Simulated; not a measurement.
# Offsets and T(E) for GaN/AlN, part 3 of 3

Wanted: offsets, T(E) and decay with thickness for GaN/AlN. The lead is GaN zinc blende(001) and the layer set into it AlN zinc blende(001), on a common net of side 3.111 Å (-3.3 % and +0.0 % against typed lattice constants near PBE's). Layer spacings come from each crystal relaxed along the normal on that net, and the joins take bond lengths estimated from both crystals. The first steps treat the bulk crystals alone. PBEsol has lattice constants of its own, so the true strain differs. A measured valence offset exists (0.60 eV, GaN higher) and is compared at the end.

PBEsol DFT, plane waves, PAW files (the session's first sound run).

So far. Step 12 (Aligning the bands): The valence offset is -1.06 eV. Inside the windows the averaged potential varies by 0.0019 eV at most, within the program's limit of 0.03 eV. By hand: the valence edge lies +4.652 eV from the mean potential in the first crystal and +3.499 eV in the second, and the means differ by +0.097 eV across the join, so the offset is (+3.499) − (+4.652) + (+0.097) = -1.055 eV. Step 14 (Relaxation): The largest force component on a free atom ends at 0.0044 eV/Å.

## (15) T(E) with relaxed joins, stack GaN 16 / AlN 12, barrier thickness 13.1 Å

This step: PBEsol DFT, plane waves, PAW files; ballistic transmission by layer matching, the first crystal as both leads.

T(E) again on the relaxed positions.

File input.yaml:

```yaml
crystal:
  lattice:
    - [3.111, 0.0, 0.0]
    - [0.0, 3.111, 0.0]
    - [0.0, 0.0, 31.468323556]
  atoms:
    - { symbol: Ga, position: [0.0, 0.0, -4.89054e-05] }
    - { symbol: "N", position: [0.5, 0.0, 0.0365645524] }
    - { symbol: Ga, position: [0.5, 0.5, 0.0731214603] }
    - { symbol: "N", position: [0.0, 0.5, 0.1096821904] }
    - { symbol: Ga, position: [0.0, 0.0, 0.1462429206] }
    - { symbol: "N", position: [0.5, 0.0, 0.1828036507] }
    - { symbol: Ga, position: [0.5, 0.5, 0.2193643809] }
    - { symbol: "N", position: [0.0, 0.5, 0.255925111] }
    - { symbol: Ga, position: [0.0, 0.0, 0.2924858412] }
    - { symbol: "N", position: [0.5, 0.0, 0.3290465713] }
    - { symbol: Ga, position: [0.5, 0.5, 0.3656073015] }
    - { symbol: "N", position: [0.0, 0.5, 0.4021680316] }
    - { symbol: Ga, position: [0.0, 0.0, 0.4387287618] }
    - { symbol: "N", position: [0.5, 0.0, 0.4752894919] }
    - { symbol: Ga, position: [0.5, 0.5, 0.5119104623] }
    - { symbol: "N", position: [0.0, 0.5, 0.5488160903] }
    - { symbol: Al, position: [0.0, 0.0, 0.5830038826] }
    - { symbol: "N", position: [0.5, 0.0, 0.6175493999] }
    - { symbol: Al, position: [0.5, 0.5, 0.6521562978] }
    - { symbol: "N", position: [0.0, 0.5, 0.6867579398] }
    - { symbol: Al, position: [0.0, 0.0, 0.7213577168] }
    - { symbol: "N", position: [0.5, 0.0, 0.7559567066] }
    - { symbol: Al, position: [0.5, 0.5, 0.7905551803] }
    - { symbol: "N", position: [0.0, 0.5, 0.8251508558] }
    - { symbol: Al, position: [0.0, 0.0, 0.8597479631] }
    - { symbol: "N", position: [0.5, 0.0, 0.894347352] }
    - { symbol: Al, position: [0.5, 0.5, 0.9288803061] }
    - { symbol: "N", position: [0.0, 0.5, 0.9630555118] }
kpoints:
  mp_grid: { grid: [8, 8, 1] }
scf:
  occupations: { method: fixed }
  max_iter: 120
hamiltonian:
  xc: pbesol
output:
  eigenvalues: true
  transmission:
    leads: [[7, 9]]
    kpoints: [[0.0, 0.0]]
    e_range: [-1.5, 3.8]
    de: 0.07
  write_potential: true
  write_density: true
  volumetric_format: npy
checkpoint:
  write: relaxed.run
  compress: false
  write_wavefunctions: false
```

On the command line:

```
$ dft run input.yaml --threads 8 --pin off --max-ram 16384MiB --backend cpu --events-out ev --progress --plain --runs-dir out
```

Run time: 34 s. Hardware: 8 threads of Arm Neoverse N1, shared host; peak memory 2 GiB; 4.4 min of CPU time.

Numbers from this step:

```yaml
gap_on_the_k_mesh: 2.091 eV
potential_step_in_the_lower_lead: 0.2 meV
```

One spin. Table of transmission, mean over the listed wavevectors by energy, zero at the highest filled level on the SCF mesh:

| energy (eV) | transmission, mean over the listed wavevectors |
| --- | --- |
| -1.50 | 2.47 |
| -1.36 | 2.99 |
| -1.29 | 2.85 |
| -1.15 | 1.94 |
| -0.94 | 2.08 |
| -0.80 | 0.268 |
| -0.59 | 0.0862 |
| -0.38 | 0.0360 |
| -0.24 | 0.0140 |
| -0.03 | 9.9e-6 |
| 0.11 | 0 |
| 0.32 | 0 |
| 0.46 | 0 |
| 0.67 | 0 |
| 0.88 | 0 |
| 1.02 | 0 |
| 1.23 | 0 |
| 1.37 | 0 |
| 1.58 | 0 |
| 1.79 | 0 |
| 1.93 | 0.00166 |
| 2.14 | 0.00597 |
| 2.28 | 0.00998 |
| 2.49 | 0.0220 |
| 2.63 | 0.00359 |
| 2.84 | 0.0390 |
| 3.05 | 0.0768 |
| 3.19 | 0.651 |
| 3.40 | 0.384 |
| 3.54 | 1.24 |
| 3.75 | 1.64 |

At the listed wavevectors the lead's channels close after +0.04 eV and open again at +1.86 eV (grid energies). At +2.06 eV, 0.2 eV over the upper of these grid energies, the mean transmission is 0.0042, and at -0.16 eV it is 0.0025. In the worse lead the potential repeats within 0.2 meV, which the program lets pass.

## (16) Band offsets on the relaxed joins

This step: Band offsets by the line-up of averaged potentials, PBEsol DFT, plane waves, PAW files.

The spacings at the joins set the interface dipole, so the alignment is repeated on the relaxed stack.

File align.yaml:

```yaml
offset:
  left: { bulk: { run: GaN.run }, window: [6.308, 10.91], period: 2.301 }
  right: { bulk: { run: AlN.run }, window: [22.198, 26.551], period: 2.1766 }
  interface: { run: relaxed.run, axis: 3 }
```

On the command line:

```
$ dft align-bands align.yaml -- --threads 8 --pin off
```

It took 0.12 s on 8 threads.

Numbers from this step:

* valence-band offset: -0.8504 eV
* conduction-band offset: 0.5259 eV
* line-up of the mean potentials: 0.3020 eV
* climb of the potential across the left window: -6.78e-5 eV
* climb of the potential across the right window: -0.001094 eV

The valence offset is -0.85 eV. Inside the windows the averaged potential varies by 0.0023 eV at most, within the program's limit of 0.03 eV. By hand: the valence edge lies +4.652 eV from the mean potential in the first crystal and +3.499 eV in the second, and the means differ by +0.302 eV across the join, so the offset is (+3.499) − (+4.652) + (+0.302) = -0.850 eV.

## (17) The same cell, other settings

This step: PBEsol DFT, plane waves, PAW files; ballistic transmission by layer matching, the first crystal as both leads; changed: accuracy = "low".

System of this step: GaN (16) / AlN (2). The cell holds 18 atoms: 8 Ga, 9 N and 1 Al. Cell: a = 3.111 Å, b = 3.111 Å, c = 20.702 Å, α = 85.7°, β = 85.7°, γ = 90.0°. Regions: 0: GaN, 16 atoms (8 Ga and 8 N); 1: AlN, 2 atoms (1 Al and 1 N). The structure's axis is c.

This run repeats an earlier one, its twin (the barrier run, GaN 16 / AlN 2), with one setting changed (accuracy; files written aside). It is meant to test how the run responds. Where the input is shown as a difference, that is against the step before, not the twin.

File input.yaml:

```yaml
crystal:
  lattice:
    - [3.111, 0.0, 0.0]
    - [0.0, 3.111, 0.0]
    - [1.5555, 1.5555, 20.5852240938]
  atoms:
    - { symbol: Ga, position: [0.0, 0.0, 0.0] }
    - { symbol: "N", position: [0.4720550799, -0.0279449201, 0.0558898402] }
    - { symbol: Ga, position: [0.4441101598, 0.4441101598, 0.1117796805] }
    - { symbol: "N", position: [-0.0838347604, 0.4161652396, 0.1676695207] }
    - { symbol: Ga, position: [-0.1117796805, -0.1117796805, 0.2235593609] }
    - { symbol: "N", position: [0.3602753994, -0.1397246006, 0.2794492012] }
    - { symbol: Ga, position: [0.3323304793, 0.3323304793, 0.3353390414] }
    - { symbol: "N", position: [-0.1956144408, 0.3043855592, 0.3912288816] }
    - { symbol: Ga, position: [-0.2235593609, -0.2235593609, 0.4471187219] }
    - { symbol: "N", position: [0.2484957189, -0.2515042811, 0.5030085621] }
    - { symbol: Ga, position: [0.2205507988, 0.2205507988, 0.5588984023] }
    - { symbol: "N", position: [-0.3073941213, 0.1926058787, 0.6147882426] }
    - { symbol: Ga, position: [-0.3353390414, -0.3353390414, 0.6706780828] }
    - { symbol: "N", position: [0.1367160385, -0.3632839615, 0.726567923] }
    - { symbol: Ga, position: [0.1087711184, 0.1087711184, 0.7824577633] }
    - { symbol: "N", position: [-0.4191738018, 0.0808261982, 0.8383476035] }
    - { symbol: Al, position: [-0.4461618912, -0.4461618912, 0.8923237824] }
    - { symbol: "N", position: [0.0274038582, -0.4725961418, 0.9451922837] }
kpoints:
  mp_grid: { grid: [8, 8, 1] }
scf:
  occupations: { method: fixed }
  max_iter: 120
hamiltonian:
  xc: pbesol
output:
  eigenvalues: true
  transmission:
    leads: [[7, 9]]
    kpoints: [[0.0, 0.0]]
    e_range: [-1.5, 3.8]
    de: 0.07
  write_potential: true
  write_density: true
  volumetric_format: npy
accuracy: low
```

On the command line:

```
$ dft run input.yaml --threads 8 --pin off --max-ram 16384MiB --backend cpu --events-out ev --progress --plain --runs-dir out
```

Run time: 19 s. Hardware: 8 threads; peak memory 1.2 GiB; 2.5 min of CPU time.

This number moved little. The energy agrees with the twin's within 2e-6 eV and the result to the printed digits, after as many cycles: the change makes no difference here.

## (18) What came out

| Item | Value |
| --- | --- |
| valence-band offset (barrier less lead) | -1.06 eV |
| conduction-band offset (barrier less lead) | 0.321 eV |
| valence-band offset, relaxed joins | -0.850 eV |
| conduction-band offset, relaxed joins | 0.526 eV |

In words: On joins as laid the valence offset is -1.06 eV and the conduction offset +0.32 eV. The second crystal's gap straddles the lead's (type I), so it is a barrier for electrons and for holes. Relaxing the joins moves the cell's gap from 2.08 to 2.09 eV. The offsets join the lowest edges, whatever their valley, so carriers of one wavevector can meet a higher barrier. On relaxed joins the offsets are -0.85 and +0.53 eV, of the same type. Experiment puts the valence edge of GaN 0.60 ± 0.24 eV above that of AlN (photoemission on the polar wurtzite face, quoted from earlier work; Band offsets of non-polar A-plane GaN/AlN and AlN/GaN heterostructures measured by X-ray photoemission spectroscopy, 2014). This run gives +0.85 eV, 0.25 eV over it. Strain and layer thickness needn't match the sample's. A semilocal functional narrows gaps, and that error enters the offsets. The transmission is the mean over the listed wavevectors alone, without spin-orbit coupling.

[Logs are printed without paths, hosts, clocks, repeated set-up lines and the standing remarks that a program may print on its own settings, such as how far it seeks lower states.]

[Hosts, paths, dates, database ids (printed as entryN), source tags and the programs' standing remarks are cut or masked in the printed files.]
